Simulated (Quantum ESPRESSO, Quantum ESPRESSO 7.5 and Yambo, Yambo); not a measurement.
## SnS2 (1T monolayer): G0W0 with Yambo, start to end

Wanted: ground state, empty states, screening and self-energy for SnS2 (1T monolayer).

Method: PBE and many-body steps on it, plane waves, in Quantum ESPRESSO 7.5 and Yambo 5.3.0.

### Step 1. The structure

The cell holds 3 atoms: 1 Sn and 2 S. Its edges and angles: a = 3.705 Å, b = 3.705 Å, c = 15.000 Å, α = 90.0°, β = 90.0°, γ = 120.0°. Vacuum lies along c.

The structure was relaxed with PBE. The runs that relaxed it are not among those shown.

### Step 2. Ground state

This step: Quantum ESPRESSO 7.5; DFT, PBE, plane waves, norm-conserving pseudopotentials.

The ground-state density comes first.

pw.in reads:

```
&control
  calculation = 'scf'
  prefix = 'x'
  outdir = 'o'
  pseudo_dir = 'pseudo'
/
&system
  ibrav = 0
  nat = 3
  ntyp = 2
  ecutwfc = 84.0
  nbnd = 22
  force_symmorphic = .true.
/
&electrons
  conv_thr = 1e-10
  electron_maxstep = 80
  mixing_beta = 0.5
/
ATOMIC_SPECIES
  Sn 118.71 Sn.upf
  S 32.06 S.upf
CELL_PARAMETERS angstrom
  3.7049653777 0.0000000001 0.0000000000
  -1.8524826889 3.2085941372 0.0000000000
  0.0000000000 0.0000000000 15.0000000000
ATOMIC_POSITIONS crystal
  Sn 0.0000000000 0.0000000000 0.5000000000
  S 0.3333333333 0.6666666667 0.5986856626
  S 0.6666666667 0.3333333333 0.4013143374
K_POINTS automatic
  9 9 1 0 0 0
```

Started as:

```sh
$ OMP_NUM_THREADS=1 mpirun -n 8 pw.x -nk 8 -in pw.in > pw.out
```

The program printed:

```text
Program PWSCF v.7.5 starts

     This program is part of the open-source Quantum ESPRESSO suite
     for quantum simulation of materials; please cite
         "P. Giannozzi et al., J. Phys.:Condens. Matter 21 395502 (2009);
         "P. Giannozzi et al., J. Phys.:Condens. Matter 29 465901 (2017);
         "P. Giannozzi et al., J. Chem. Phys. 152 154105 (2020);
     in publications or presentations arising from this work. More details at
     Message from routine setup:
     using ibrav=0 with symmetry is DISCOURAGED, use correct ibrav instead

     G-vector sticks info

     bravais-lattice index     =            0
     lattice parameter (alat)  =       7.0014  a.u.
     unit-cell volume          =    1203.3357 (a.u.)^3
     number of atoms/cell      =            3
     number of atomic types    =            2
     number of electrons       =        34.00
     number of Kohn-Sham states=           22
     kinetic-energy cutoff     =      84.0000  Ry
     charge density cutoff     =     336.0000  Ry
     scf convergence threshold =      1.0E-10
     mixing beta               =       0.5000
     number of iterations used =            8  plain     mixing
     Exchange-correlation= PBE
                           (   1   4   3   4   0   0   0)

     celldm(1)=   7.001370  celldm(2)=   0.000000  celldm(3)=   0.000000
     celldm(4)=   0.000000  celldm(5)=   0.000000  celldm(6)=   0.000000

     crystal axes: (cart. coord. in units of alat)
               a(1) = (   1.000000   0.000000   0.000000 )
               a(2) = (  -0.500000   0.866025   0.000000 )
               a(3) = (   0.000000   0.000000   4.048621 )

     reciprocal axes: (cart. coord. in units 2 pi/alat)
               b(1) = (  1.000000  0.577350 -0.000000 )
               b(2) = ( -0.000000  1.154701  0.000000 )
               b(3) = (  0.000000 -0.000000  0.246998 )
     Pseudo is Norm-conserving + core correction, Zval = 22.0
     Generated using ONCVPSP code by D. R. Hamann
     Using radial grid of 1628 points,  6 beta functions with:
     Pseudo is Norm-conserving + core correction, Zval =  6.0
     Generated using ONCVPSP code by D. R. Hamann
     Using radial grid of 1146 points,  6 beta functions with:
     Sn               22.00   118.71000     Sn( 1.00)
     S                 6.00    32.06000     S ( 1.00)

     12 Sym. Ops., with inversion, found

   Cartesian axes

     site n.     atom                  positions (alat units)
         1        Sn     tau(   1) = (   0.0000000   0.0000000   2.0243104  )
         2        S      tau(   2) = (  -0.0000000   0.5773503   2.4238512  )
         3        S      tau(   3) = (   0.5000000   0.2886751   1.6247696  )

     number of k points=    12
                       cart. coord. in units 2pi/alat
        k(    1) = (   0.0000000   0.0000000   0.0000000), wk =   0.0246914
        k(    2) = (  -0.0000000   0.1283001   0.0000000), wk =   0.1481481
        k(    3) = (  -0.0000000   0.2566001   0.0000000), wk =   0.1481481
        k(    4) = (  -0.0000000   0.3849002   0.0000000), wk =   0.1481481
        k(    5) = (  -0.0000000   0.5132002   0.0000000), wk =   0.1481481
        k(    6) = (   0.1111111   0.1924501   0.0000000), wk =   0.1481481
        k(    7) = (   0.1111111   0.3207501   0.0000000), wk =   0.2962963
        k(    8) = (   0.1111111   0.4490502   0.0000000), wk =   0.2962963
        k(    9) = (   0.1111111   0.5773503   0.0000000), wk =   0.1481481
        k(   10) = (   0.2222222   0.3849002   0.0000000), wk =   0.1481481
        k(   11) = (   0.2222222   0.5132002   0.0000000), wk =   0.2962963
        k(   12) = (   0.3333333   0.5773503   0.0000000), wk =   0.0493827

     Dense  grid:   125187 G-vectors     FFT dimensions: (  45,  45, 180)

     Initial potential from superposition of free atoms

     starting charge      33.9984, renormalised to      34.0000
     Starting wfcs are   21 randomized atomic wfcs +    1 random wfcs

     per-process dynamical memory:    97.5 Mb

     Self-consistent Calculation

     iteration #  1     ecut=    84.00 Ry     beta= 0.50

     Threshold (ethr) on eigenvalues was too large:
     Diagonalizing with lowered threshold

     total energy              =    -487.33430169 Ry
     estimated scf accuracy    <       0.13701229 Ry

     iteration #  2     ecut=    84.00 Ry     beta= 0.50

     total energy              =    -487.36248282 Ry
     estimated scf accuracy    <       0.03143108 Ry

     iteration #  3     ecut=    84.00 Ry     beta= 0.50

     total energy              =    -487.36932543 Ry
     estimated scf accuracy    <       0.00343174 Ry

     iteration #  4     ecut=    84.00 Ry     beta= 0.50

     total energy              =    -487.36970032 Ry
     estimated scf accuracy    <       0.00038707 Ry

     iteration #  5     ecut=    84.00 Ry     beta= 0.50

     total energy              =    -487.36971682 Ry
     estimated scf accuracy    <       0.00001526 Ry

     iteration #  6     ecut=    84.00 Ry     beta= 0.50

     total energy              =    -487.36972084 Ry
     estimated scf accuracy    <       0.00000101 Ry

     iteration #  7     ecut=    84.00 Ry     beta= 0.50

     total energy              =    -487.36972109 Ry
     estimated scf accuracy    <       0.00000008 Ry

     iteration #  8     ecut=    84.00 Ry     beta= 0.50

     total energy              =    -487.36972110 Ry
     estimated scf accuracy    <       0.00000003 Ry

     iteration #  9     ecut=    84.00 Ry     beta= 0.50

     total energy              =    -487.36972111 Ry
     estimated scf accuracy    <          6.1E-10 Ry

     iteration # 10     ecut=    84.00 Ry     beta= 0.50

     total energy              =    -487.36972111 Ry
     estimated scf accuracy    <          2.3E-10 Ry

     iteration # 11     ecut=    84.00 Ry     beta= 0.50

     End of self-consistent calculation

          k = 0.0000 0.0000 0.0000 ( 15641 PWs)   bands (ev):

  -130.2407 -86.0157 -86.0157 -86.0130 -22.2291 -22.2291 -22.1961 -22.1729
   -22.1729 -14.6974 -13.0124  -6.2774  -2.2021  -1.9342  -1.9342  -1.5747
    -1.5747   0.8249   2.3262   3.9262   3.9262   4.8757

          k =-0.0000 0.1283 0.0000 ( 15663 PWs)   bands (ev):

  -130.2408 -86.0157 -86.0157 -86.0129 -22.2354 -22.2229 -22.1915 -22.1771
   -22.1727 -14.5677 -12.9217  -6.3248  -2.8190  -2.2879  -2.1446  -2.0462
    -1.4791   1.2564   2.9110   3.8010   4.2076   5.1554

          k =-0.0000 0.2566 0.0000 ( 15634 PWs)   bands (ev):

  -130.2407 -86.0159 -86.0157 -86.0129 -22.2537 -22.2094 -22.1895 -22.1753
   -22.1690 -14.1930 -12.6901  -6.6175  -4.1052  -2.9058  -2.8521  -2.0186
    -1.5042   1.2009   3.3362   4.5912   4.7617   5.4450

          k =-0.0000 0.3849 0.0000 ( 15634 PWs)   bands (ev):

     [... further k-points ...]

     highest occupied, lowest unoccupied level (ev):    -1.4791    0.1481

!    total energy              =    -487.36972111 Ry
     estimated scf accuracy    <          9.2E-11 Ry

     The total energy is the sum of the following terms:
     one-electron contribution =   -1257.90750151 Ry
     hartree contribution      =     619.66934577 Ry
     xc contribution           =     -66.73088907 Ry
     ewald contribution        =     217.59932370 Ry

     convergence has been achieved in  11 iterations

     XML data file, charge density, pseudopotentials, collected wavefunctions

=------------------------------------------------------------------------------=
   JOB DONE.
=------------------------------------------------------------------------------=
```

Run time: 12 s. Hardware: 8 MPI ranks of Intel Xeon 6975P-C (Granite Rapids), shared host; peak memory 1.2 GiB.

This step gave:

```
total energy               : -6631.0029 eV
gap                        : 1.627 eV
k of the valence top       : 0, 0.1111, 0
k of the conduction bottom : 0, 0.4444, 0
least direct gap           : 1.844 eV
```

The gap is indirect, with the least direct gap 0.22 eV higher.

### Step 3. Bands along the symmetry lines

The cheap functional maps the bands first; the places of the edges decide which points the dearer methods must see.

pw.in reads:

```
&control
  calculation = 'bands'
  prefix = 'x'
  outdir = 'o'
  pseudo_dir = 'pseudo'
/
&system
  ibrav = 0
  nat = 3
  ntyp = 2
  ecutwfc = 84.0
  nbnd = 23
  force_symmorphic = .true.
/
&electrons
  conv_thr = 1e-9
  electron_maxstep = 80
  diago_full_acc = .true.
  diago_thr_init = 5e-6
/
ATOMIC_SPECIES
  Sn 118.71 Sn.upf
  S 32.06 S.upf
CELL_PARAMETERS angstrom
  3.7049653777 0.0000000001 0.0000000000
  -1.8524826889 3.2085941372 0.0000000000
  0.0000000000 0.0000000000 15.0000000000
ATOMIC_POSITIONS crystal
  Sn 0.0000000000 0.0000000000 0.5000000000
  S 0.3333333333 0.6666666667 0.5986856626
  S 0.6666666667 0.3333333333 0.4013143374
K_POINTS crystal
  25
  0.00000000 0.00000000 0.00000000 1
  0.06250000 0.00000000 0.00000000 1
  0.12500000 0.00000000 0.00000000 1
  0.18750000 0.00000000 0.00000000 1
  0.25000000 0.00000000 0.00000000 1
  0.31250000 0.00000000 0.00000000 1
  0.37500000 0.00000000 0.00000000 1
  0.43750000 0.00000000 0.00000000 1
  0.50000000 0.00000000 0.00000000 1
  0.47916667 0.04166667 0.00000000 1
  0.45833333 0.08333333 0.00000000 1
  0.43750000 0.12500000 0.00000000 1
  0.41666666 0.16666666 0.00000000 1
  0.39583333 0.20833333 0.00000000 1
  0.37500000 0.25000000 0.00000000 1
  0.35416666 0.29166666 0.00000000 1
  0.33333333 0.33333333 0.00000000 1
  0.29166666 0.29166666 0.00000000 1
  0.25000000 0.25000000 0.00000000 1
  0.20833333 0.20833333 0.00000000 1
  0.16666666 0.16666666 0.00000000 1
  0.12500000 0.12500000 0.00000000 1
  0.08333333 0.08333333 0.00000000 1
  0.04166667 0.04166667 0.00000000 1
  0.00000000 0.00000000 0.00000000 1
```

The program printed:

```text
[banner, memory and clock lines left out]
Program PWSCF v.7.5 starts

     Atomic positions and unit cell read from directory:
     o/x.save/

     Message from routine setup:
     using ibrav=0 with symmetry is DISCOURAGED, use correct ibrav instead

     G-vector sticks info

     bravais-lattice index     =            0
     lattice parameter (alat)  =       7.0014  a.u.
     unit-cell volume          =    1203.3357 (a.u.)^3
     number of atoms/cell      =            3
     number of atomic types    =            2
     number of electrons       =        34.00
     number of Kohn-Sham states=           23
     kinetic-energy cutoff     =      84.0000  Ry
     charge density cutoff     =     336.0000  Ry
     Exchange-correlation= PBE
                           (   1   4   3   4   0   0   0)

     celldm(1)=   7.001370  celldm(2)=   0.000000  celldm(3)=   0.000000
     celldm(4)=   0.000000  celldm(5)=   0.000000  celldm(6)=   0.000000

     crystal axes: (cart. coord. in units of alat)
               a(1) = (   1.000000   0.000000   0.000000 )
               a(2) = (  -0.500000   0.866025   0.000000 )
               a(3) = (   0.000000   0.000000   4.048621 )

     reciprocal axes: (cart. coord. in units 2 pi/alat)
               b(1) = (  1.000000  0.577350 -0.000000 )
               b(2) = ( -0.000000  1.154701  0.000000 )
               b(3) = (  0.000000 -0.000000  0.246998 )
     Pseudo is Norm-conserving + core correction, Zval = 22.0
     Generated using ONCVPSP code by D. R. Hamann
     Using radial grid of 1628 points,  6 beta functions with:
     Pseudo is Norm-conserving + core correction, Zval =  6.0
     Generated using ONCVPSP code by D. R. Hamann
     Using radial grid of 1146 points,  6 beta functions with:
     Sn               22.00   118.71000     Sn( 1.00)
     S                 6.00    32.06000     S ( 1.00)

     12 Sym. Ops., with inversion, found

   Cartesian axes

     site n.     atom                  positions (alat units)
         1        Sn     tau(   1) = (   0.0000000   0.0000000   2.0243104  )
         2        S      tau(   2) = (  -0.0000000   0.5773503   2.4238512  )
         3        S      tau(   3) = (   0.5000000   0.2886751   1.6247696  )

     number of k points=    25
                       cart. coord. in units 2pi/alat
        k(    1) = (   0.0000000   0.0000000   0.0000000), wk =   0.0800000
        k(    2) = (   0.0625000   0.0360844   0.0000000), wk =   0.0800000
        k(    3) = (   0.1250000   0.0721688   0.0000000), wk =   0.0800000
[...]
[... 13 further rows ...]
        k(   24) = (   0.0416667   0.0721688   0.0000000), wk =   0.0800000
        k(   25) = (   0.0000000   0.0000000   0.0000000), wk =   0.0800000

     Dense  grid:   125187 G-vectors     FFT dimensions: (  45,  45, 180)

     The potential is recalculated from file :
     o/x.save/charge-density

     Starting wfcs are   21 randomized atomic wfcs +    2 random wfcs

     Band Structure Calculation

     End of band structure calculation

          k = 0.0000 0.0000 0.0000 ( 15641 PWs)   bands (ev):

  -130.2408 -86.0158 -86.0158 -86.0130 -22.2292 -22.2292 -22.1962 -22.1730
   -22.1730 -14.6974 -13.0124  -6.2774  -2.2021  -1.9343  -1.9343  -1.5747
    -1.5747   0.8248   2.3261   3.9261   3.9261   4.8757   5.2000

          k = 0.0625 0.0361 0.0000 ( 15649 PWs)   bands (ev):

  -130.2408 -86.0158 -86.0158 -86.0130 -22.2312 -22.2272 -22.1947 -22.1743
[...]
-1.5212   1.0121   2.5643   3.8294   4.0212   4.9802   5.2291

          k = 0.1250 0.0722 0.0000 ( 15665 PWs)   bands (ev):

[...]
-1.4733   1.3086   2.9922   3.8455   4.2732   5.2071   5.3327

[...]
k = 0.0417 0.0722 0.0000 ( 15655 PWs)   bands (ev):

[...]
-1.5581   1.0627   2.6356   3.7999   4.0580   5.0114   5.2388

          k = 0.0000 0.0000 0.0000 ( 15641 PWs)   bands (ev):

  -130.2408 -86.0158 -86.0158 -86.0130 -22.2292 -22.2292 -22.1962 -22.1730
   -22.1730 -14.6974 -13.0124  -6.2774  -2.2021  -1.9343  -1.9343  -1.5747
    -1.5747   0.8248   2.3261   3.9261   3.9261   4.8757   5.2000

     XML data file, pseudopotentials, collected wavefunctions
```

Wall time 6.4 s (8 MPI ranks); peak memory 1 GiB.

Numbers from this step:

```
gap                        : 1.564 eV
k of the valence top       : 0.125, 0, 0
k of the conduction bottom : 0.5, 0, 0
least direct gap           : 1.797 eV
```

The gap is 1.564 eV, −0.064 eV from the run before at this level.

The electronic bands at the labelled points (eV, zero at the top of the highest filled band):

```
  point  band 14  band 15  band 16  band 17  band 18  band 19  band 20  band 21
      Γ    -0.46    -0.46    -0.10    -0.10     2.30     3.80     5.40     5.40
halfway    -1.60    -1.51    -0.51    -0.06     2.53     4.88     6.21     6.35
      M    -2.16    -1.90    -0.43    -0.23     1.56     4.80     6.41     6.43
halfway    -2.92    -2.21    -0.65    -0.39     2.30     5.80     6.20     6.68
      K    -3.41    -2.99    -0.56    -0.56     2.64     6.18     6.18     7.45
halfway    -2.55    -1.20    -0.74    -0.27     2.81     5.53     5.91     6.33
      Γ    -0.46    -0.46    -0.10    -0.10     2.30     3.80     5.40     5.40
```

### Step 4. Empty states on the mesh, 6×6×1 mesh, 100 bands

The sums over transitions need many empty states on a uniform mesh; this step solves for them.

pw.in reads:

```
&control
  calculation = 'nscf'
  prefix = 'x'
  outdir = 'o'
  pseudo_dir = 'pseudo'
/
&system
  ibrav = 0
  nat = 3
  ntyp = 2
  ecutwfc = 84.0
  nbnd = 100
  force_symmorphic = .true.
/
&electrons
  conv_thr = 1e-9
  electron_maxstep = 80
  diago_full_acc = .true.
  diago_thr_init = 5e-6
/
ATOMIC_SPECIES
  Sn 118.71 Sn.upf
  S 32.06 S.upf
CELL_PARAMETERS angstrom
  3.7049653777 0.0000000001 0.0000000000
  -1.8524826889 3.2085941372 0.0000000000
  0.0000000000 0.0000000000 15.0000000000
ATOMIC_POSITIONS crystal
  Sn 0.0000000000 0.0000000000 0.5000000000
  S 0.3333333333 0.6666666667 0.5986856626
  S 0.6666666667 0.3333333333 0.4013143374
K_POINTS automatic
  6 6 1 0 0 0
```

Started as:

```sh
$ OMP_NUM_THREADS=1 mpirun -n 8 pw.x -nk 4 -in pw.in > pw.out
```

The program printed:

```text
[banner, memory and clock lines left out]
Program PWSCF v.7.5 starts

     Atomic positions and unit cell read from directory:
     o/x.save/

     Message from routine setup:
     using ibrav=0 with symmetry is DISCOURAGED, use correct ibrav instead

     bravais-lattice index     =            0
     lattice parameter (alat)  =       7.0014  a.u.
     unit-cell volume          =    1203.3357 (a.u.)^3
     number of atoms/cell      =            3
     number of atomic types    =            2
     number of electrons       =        34.00
     number of Kohn-Sham states=          100
     kinetic-energy cutoff     =      84.0000  Ry
     charge density cutoff     =     336.0000  Ry
     Exchange-correlation= PBE
                           (   1   4   3   4   0   0   0)

     celldm(1)=   7.001370  celldm(2)=   0.000000  celldm(3)=   0.000000
     celldm(4)=   0.000000  celldm(5)=   0.000000  celldm(6)=   0.000000

     crystal axes: (cart. coord. in units of alat)
               a(1) = (   1.000000   0.000000   0.000000 )
               a(2) = (  -0.500000   0.866025   0.000000 )
               a(3) = (   0.000000   0.000000   4.048621 )

     reciprocal axes: (cart. coord. in units 2 pi/alat)
               b(1) = (  1.000000  0.577350 -0.000000 )
               b(2) = ( -0.000000  1.154701  0.000000 )
               b(3) = (  0.000000 -0.000000  0.246998 )
     Pseudo is Norm-conserving + core correction, Zval = 22.0
     Generated using ONCVPSP code by D. R. Hamann
     Using radial grid of 1628 points,  6 beta functions with:
     Pseudo is Norm-conserving + core correction, Zval =  6.0
     Generated using ONCVPSP code by D. R. Hamann
     Using radial grid of 1146 points,  6 beta functions with:
     Sn               22.00   118.71000     Sn( 1.00)
     S                 6.00    32.06000     S ( 1.00)

     12 Sym. Ops., with inversion, found

   Cartesian axes

     site n.     atom                  positions (alat units)
         1        Sn     tau(   1) = (   0.0000000   0.0000000   2.0243104  )
         2        S      tau(   2) = (  -0.0000000   0.5773503   2.4238512  )
         3        S      tau(   3) = (   0.5000000   0.2886751   1.6247696  )

     number of k points=     7
                       cart. coord. in units 2pi/alat
        k(    1) = (   0.0000000   0.0000000   0.0000000), wk =   0.0555556
        k(    2) = (  -0.0000000   0.1924501   0.0000000), wk =   0.3333333
        k(    3) = (  -0.0000000   0.3849002   0.0000000), wk =   0.3333333
        k(    4) = (   0.0000000  -0.5773503   0.0000000), wk =   0.1666667
        k(    5) = (   0.1666667   0.2886751   0.0000000), wk =   0.3333333
        k(    6) = (   0.1666667   0.4811252   0.0000000), wk =   0.6666667
        k(    7) = (   0.3333333   0.5773503   0.0000000), wk =   0.1111111

     Dense  grid:   125187 G-vectors     FFT dimensions: (  45,  45, 180)

     The potential is recalculated from file :
     o/x.save/charge-density

     Starting wfcs are   21 randomized atomic wfcs +   79 random wfcs

     Band Structure Calculation

     End of band structure calculation

          k = 0.0000 0.0000 0.0000 ( 15641 PWs)   bands (ev):

  -130.2408 -86.0158 -86.0158 -86.0130 -22.2292 -22.2292 -22.1962 -22.1730
   -22.1730 -14.6974 -13.0124  -6.2774  -2.2021  -1.9343  -1.9343  -1.5747
    -1.5747   0.8248   2.3261   3.9261   3.9261   4.8757   5.2000   6.6533
[...]
32.9618  32.9718  32.9718  33.0760

          k =-0.0000 0.1925 0.0000 ( 15646 PWs)   bands (ev):

[...]
32.6701  33.3382  33.8595  34.2946

          k =-0.0000 0.3849 0.0000 ( 15634 PWs)   bands (ev):

[...]
28.5430  29.0192  29.4857  29.5088  30.2677  30.2734  30.7127  30.7939
    31.1760  31.2667  31.8669  32.2465  32.2542  32.6290  33.2187  33.5147
    33.5357  33.7320  33.7390  34.2215

          k = 0.0000-0.5774 0.0000 ( 15632 PWs)   bands (ev):

     [... further k-points ...]

     highest occupied, lowest unoccupied level (ev):    -1.4729    0.0902

     XML data file, pseudopotentials, collected wavefunctions
```

Wall time 11 s (8 MPI ranks); peak memory 1.1 GiB.

Numbers from this step:

| Quantity | Value |
| --- | --- |
| gap | 1.563 eV |
| k of the valence top | 0, 0.1667, 0 |
| k of the conduction bottom | 0, -0.5, 0 |
| least direct gap | 1.797 eV |
| k points computed | 7 |
| lowest point of the top converged band, above the valence top | 34.55 eV |

On this mesh the gap is 1.563 eV.

[end of part 1 of 2]

[Paths, hosts, dates, memory and timing lines, banners, echoed tables and standing remarks are left out of the program output.]

[Logs are printed without paths, hosts, clocks, repeated set-up lines and the standing remarks that a program may print on its own settings, such as how far it seeks lower states.]

[Runs of the session that timed out or met a known fault of the program may be left out.]

[Hosts, paths, dates, database ids (printed as entryN), source tags and the programs' standing remarks are cut or masked in the printed files.]
